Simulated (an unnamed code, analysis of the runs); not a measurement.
# Transmission past a defect: Al wire of staggered 3-rings, O in place of one Al, part 2 of 2

Wanted: the relaxed defect and the transmission past it, beside the channels of the perfect wire.

unnamed code; DFT PBE, plane waves, PAW; relaxation of a wire's period (the session's first sound run).

So far, conductance of the lead as this run defines it (G₀): step 3 (the perfect wire) 6.00.

**5. The open system (continued)**

ELF of down spins in the cb plane at fractional x = 0.468, with atoms of Al and O within 0.2 Å of it. It is the smooth field of the valence electrons, not physical close to the nuclei.

Values, 13 rows by 16 columns, each cell a mean:
```
0.03 0.03 0.04 0.08 0.11 0.15 0.09 0.04 0.19 0.08 0.01 0.03 0.09 0.15 0.14 0.07
0.14 0.14 0.22 0.36 0.35 0.47 0.39 0.25 0.71 0.39 0.02 0.11 0.30 0.46 0.53 0.36
0.43 0.43 0.55 0.72 0.57 0.71 0.63 0.51 0.65 0.57 0.08 0.29 0.57 0.67 0.81 0.72
0.66 0.69 0.64 0.80 0.64 0.71 0.37 0.33 0.71 0.49 0.35 0.54 0.73 0.68 0.86 0.74
0.64 0.69 0.34 0.45 0.56 0.61 0.47 0.35 0.36 0.09 0.61 0.57 0.66 0.63 0.69 0.38
0.51 0.52 0.46 0.51 0.54 0.62 0.70 0.66 0.73 0.30 0.65 0.44 0.50 0.53 0.36 0.54
0.50 0.44 0.47 0.56 0.46 0.25 0.65 0.55 0.70 0.58 0.54 0.53 0.74 0.55 0.37 0.58
0.57 0.55 0.39 0.59 0.72 0.40 0.75 0.48 0.40 0.30 0.46 0.61 0.66 0.17 0.72 0.50
0.63 0.71 0.46 0.57 0.77 0.74 0.64 0.32 0.18 0.17 0.43 0.57 0.67 0.48 0.91 0.42
0.56 0.66 0.77 0.77 0.53 0.36 0.26 0.11 0.06 0.08 0.24 0.32 0.58 0.80 0.84 0.71
0.30 0.36 0.56 0.57 0.23 0.06 0.03 0.02 0.01 0.02 0.06 0.09 0.24 0.45 0.48 0.51
0.09 0.11 0.18 0.17 0.04 0.01 0.00 0.00 0.00 0.00 0.01 0.01 0.04 0.08 0.10 0.15
0.02 0.02 0.02 0.01 0.01 0.01 0.01 0.00 0.01 0.00 0.00 0.01 0.01 0.02 0.01 0.02
```
Columns run along c (16.0 Å, from fractional 0.20 to 0.73 of the cell), rows up along b (9.6 Å). Atoms in or near the plane, at fractional coordinates: Al at (0.37, 0.47), Al at (0.42, 0.70), O at (0.47, 0.79).

By hand: the program gives 1.9568 × 10^14 S/m² over the cell's cross-section of 96.32 Å² = 9.632 × 10^-19 m², so one cell conducts 1.885 × 10^-4 S. Divided by G0 = 2e²/h = 7.748 × 10^-5 S this is 2.43 G0, a resistance of 5.31 kΩ.

The conductance is 2.43 G₀, with 6 spin-up and 6 spin-down channels open in the lead. The lead's Hamiltonian steps by 66.7 meV, which the program calls too much for a lead. The largest term of the program's error estimate is 47 %.

**6. Landauer integrals**

This step: Landauer integrals over the computed T(E), interpolated linearly between its energies (analysis of the runs above).

Conductance and thermopower are moments of T(E) over the thermal window; sliding the window along E stands for a gate that leaves T(E) rigid.

This step gave:

* conductance at 300 K, interpolated from T(E): 2.500 G₀
* thermopower at 300 K: -3.469 μV/K
* Lorenz number over L0: 1.008
* spin polarisation of the transmission: 3.86e-4 %

T(E) held rigid; rough near sharp steps of T(E). Conductance at 300 K against shift of the leads' level:

| shift of the leads' level (eV) | conductance at 300 K (G₀) |
| --- | --- |
| -0.900 | 2.67 |
| -0.850 | 2.55 |
| -0.800 | 2.47 |
| -0.700 | 2.62 |
| -0.650 | 2.71 |
| -0.600 | 2.74 |
| -0.550 | 2.75 |
| -0.450 | 2.53 |
| -0.400 | 2.44 |
| -0.350 | 2.59 |
| -0.300 | 2.66 |
| -0.200 | 2.61 |
| -0.150 | 2.59 |
| -0.100 | 2.54 |
| -0.050 | 2.46 |
| 0.050 | 2.56 |
| 0.100 | 2.55 |
| 0.150 | 2.53 |
| 0.200 | 2.49 |
| 0.300 | 2.50 |
| 0.350 | 2.49 |
| 0.400 | 2.49 |
| 0.450 | 2.49 |
| 0.550 | 2.48 |
| 0.600 | 2.47 |
| 0.650 | 2.46 |
| 0.700 | 2.45 |
| 0.800 | 2.34 |
| 0.850 | 2.22 |
| 0.900 | 2.10 |

T(E) held rigid; rough near sharp steps of T(E). Table of thermopower at 300 K by shift of the leads' level:

shift of the leads' level (eV), thermopower at 300 K (μV/K) and a bar from the least value:
```
   -0.900       6.73 #########################
   -0.850       5.75 #######################
   -0.800       1.76 ################
   -0.750      -4.64 ###
   -0.700      -5.85 #
   -0.650      -3.28 ######
   -0.600      -1.04 ##########
   -0.550       1.11 ###############
   -0.500       5.48 #######################
   -0.450       9.00 ##############################
   -0.400      -3.07 #######
   -0.350      -6.45 
   -0.300      -1.21 ##########
   -0.250       1.59 ###############
   -0.200       1.46 ###############
   -0.150       1.90 ################
   -0.100       3.82 ####################
   -0.050       1.57 ###############
    0.000      -3.47 ######
    0.050      -1.26 ##########
    0.100       0.85 ##############
    0.150       1.91 ################
    0.200       1.02 ##############
    0.250      -0.25 ############
    0.300      -0.08 ############
    0.350       0.15 #############
    0.400       0.21 #############
    0.450       0.23 #############
    0.500       0.26 #############
    0.550       0.33 #############
    0.600       0.48 #############
    0.650       0.79 ##############
    0.700       1.49 ###############
    0.750       3.12 ##################
    0.800       5.98 ########################
    0.850       8.15 ############################
    0.900       9.13 ##############################
```

The two levels move by half the bias each and T(E) is held rigid. The current from the zero-bias T(E) by bias:

| bias (V) | current from the zero-bias T(E) (μA) |
| --- | --- |
| 0.000 | 0 |
| 0.100 | 19.4 |
| 0.200 | 39.0 |
| 0.300 | 58.8 |
| 0.400 | 78.5 |
| 0.500 | 98.4 |
| 0.600 | 118 |
| 0.700 | 138 |
| 0.800 | 158 |
| 0.900 | 177 |
| 1.000 | 197 |
| 1.100 | 217 |
| 1.200 | 237 |
| 1.300 | 257 |
| 1.400 | 277 |
| 1.500 | 296 |
| 1.600 | 315 |
| 1.700 | 334 |
| 1.800 | 352 |
| 1.900 | 371 |

By hand, Mott's formula: S = −(π²k²T/3e) d ln T/dE, and π²k²T/3e = 7.33 μV/K × eV at 300 K. The computed T is 5.04 at -0.070 eV and 5.14 at +0.070 eV (both spins added), so d ln T/dE ≈ 0.137 per eV and S ≈ -1.01 μV/K, against -3.47 from the integrals.

The thermopower is -3.47 μV/K. The Lorenz ratio is 1.01, where the Wiedemann-Franz law gives 1. Moving the level by up to 0.1 eV either way gives -3.5 to 3.8 μV/K.

**7. Outcome**

```
conductance of the perfect wire   : 6.00 G₀
conductance, O in place of one Al : 2.43 G₀
thermopower, O in place of one Al : -3.47 μV/K
```

What this shows: Summed over the computed window, 45 % of the lead's open channels pass the defect; the conductance at 300 K is 2.43 G₀. With O in place of one Al, 42 % of the conductance of that run's own lead (5.82 G₀) is left. A plain interpolation of the computed T(E) gives 2.50 G₀ for that run; the program's 2.43 G₀ comes from its own average, which also places band edges between the computed energies. Transport is coherent and elastic here: the atoms are frozen, so scattering by vibrations plays no part. In 1 run the program finds the step of the lead's Hamiltonian too large, so longer leads may change the transmission. One term of the program's error estimate for a conductance, of a junction or of the perfect wire, reaches 47 % in this session. A cutoff under the files' recommended one was taken to save time; its effect on T(E) was not tested here. A relaxation stopped at its step or time limit before it met its force limit, and the later steps went on from its last geometry, which is not a minimum.

Measured cost of this study's runs, whether or not they are used above (unnamed code), all on 4 threads of Arm Neoverse V1, shared host:

| run | level | formula | atoms | k-mesh | cutoff | wall time |
| --- | --- | --- | --- | --- | --- | --- |
| cell relaxation | PBE | Al | 6 | 1×1×18 | 420 eV | 12 s |
| SCF and transmission | PBE | Al | 6 | 1×1×19 | 350 eV | 41 s |
| SCF, transmission and DOS | PBE, spin-polarised | Al41O | 42 | 1×1×3 | 350 eV | 5.2 min |

[Logs are printed without paths, hosts, clocks, repeated set-up lines and the standing remarks that a program may print on its own settings, such as how far it seeks lower states.]

[Hosts, paths, dates, database ids (printed as entryN), source tags and the programs' standing remarks are cut or masked in the printed files.]
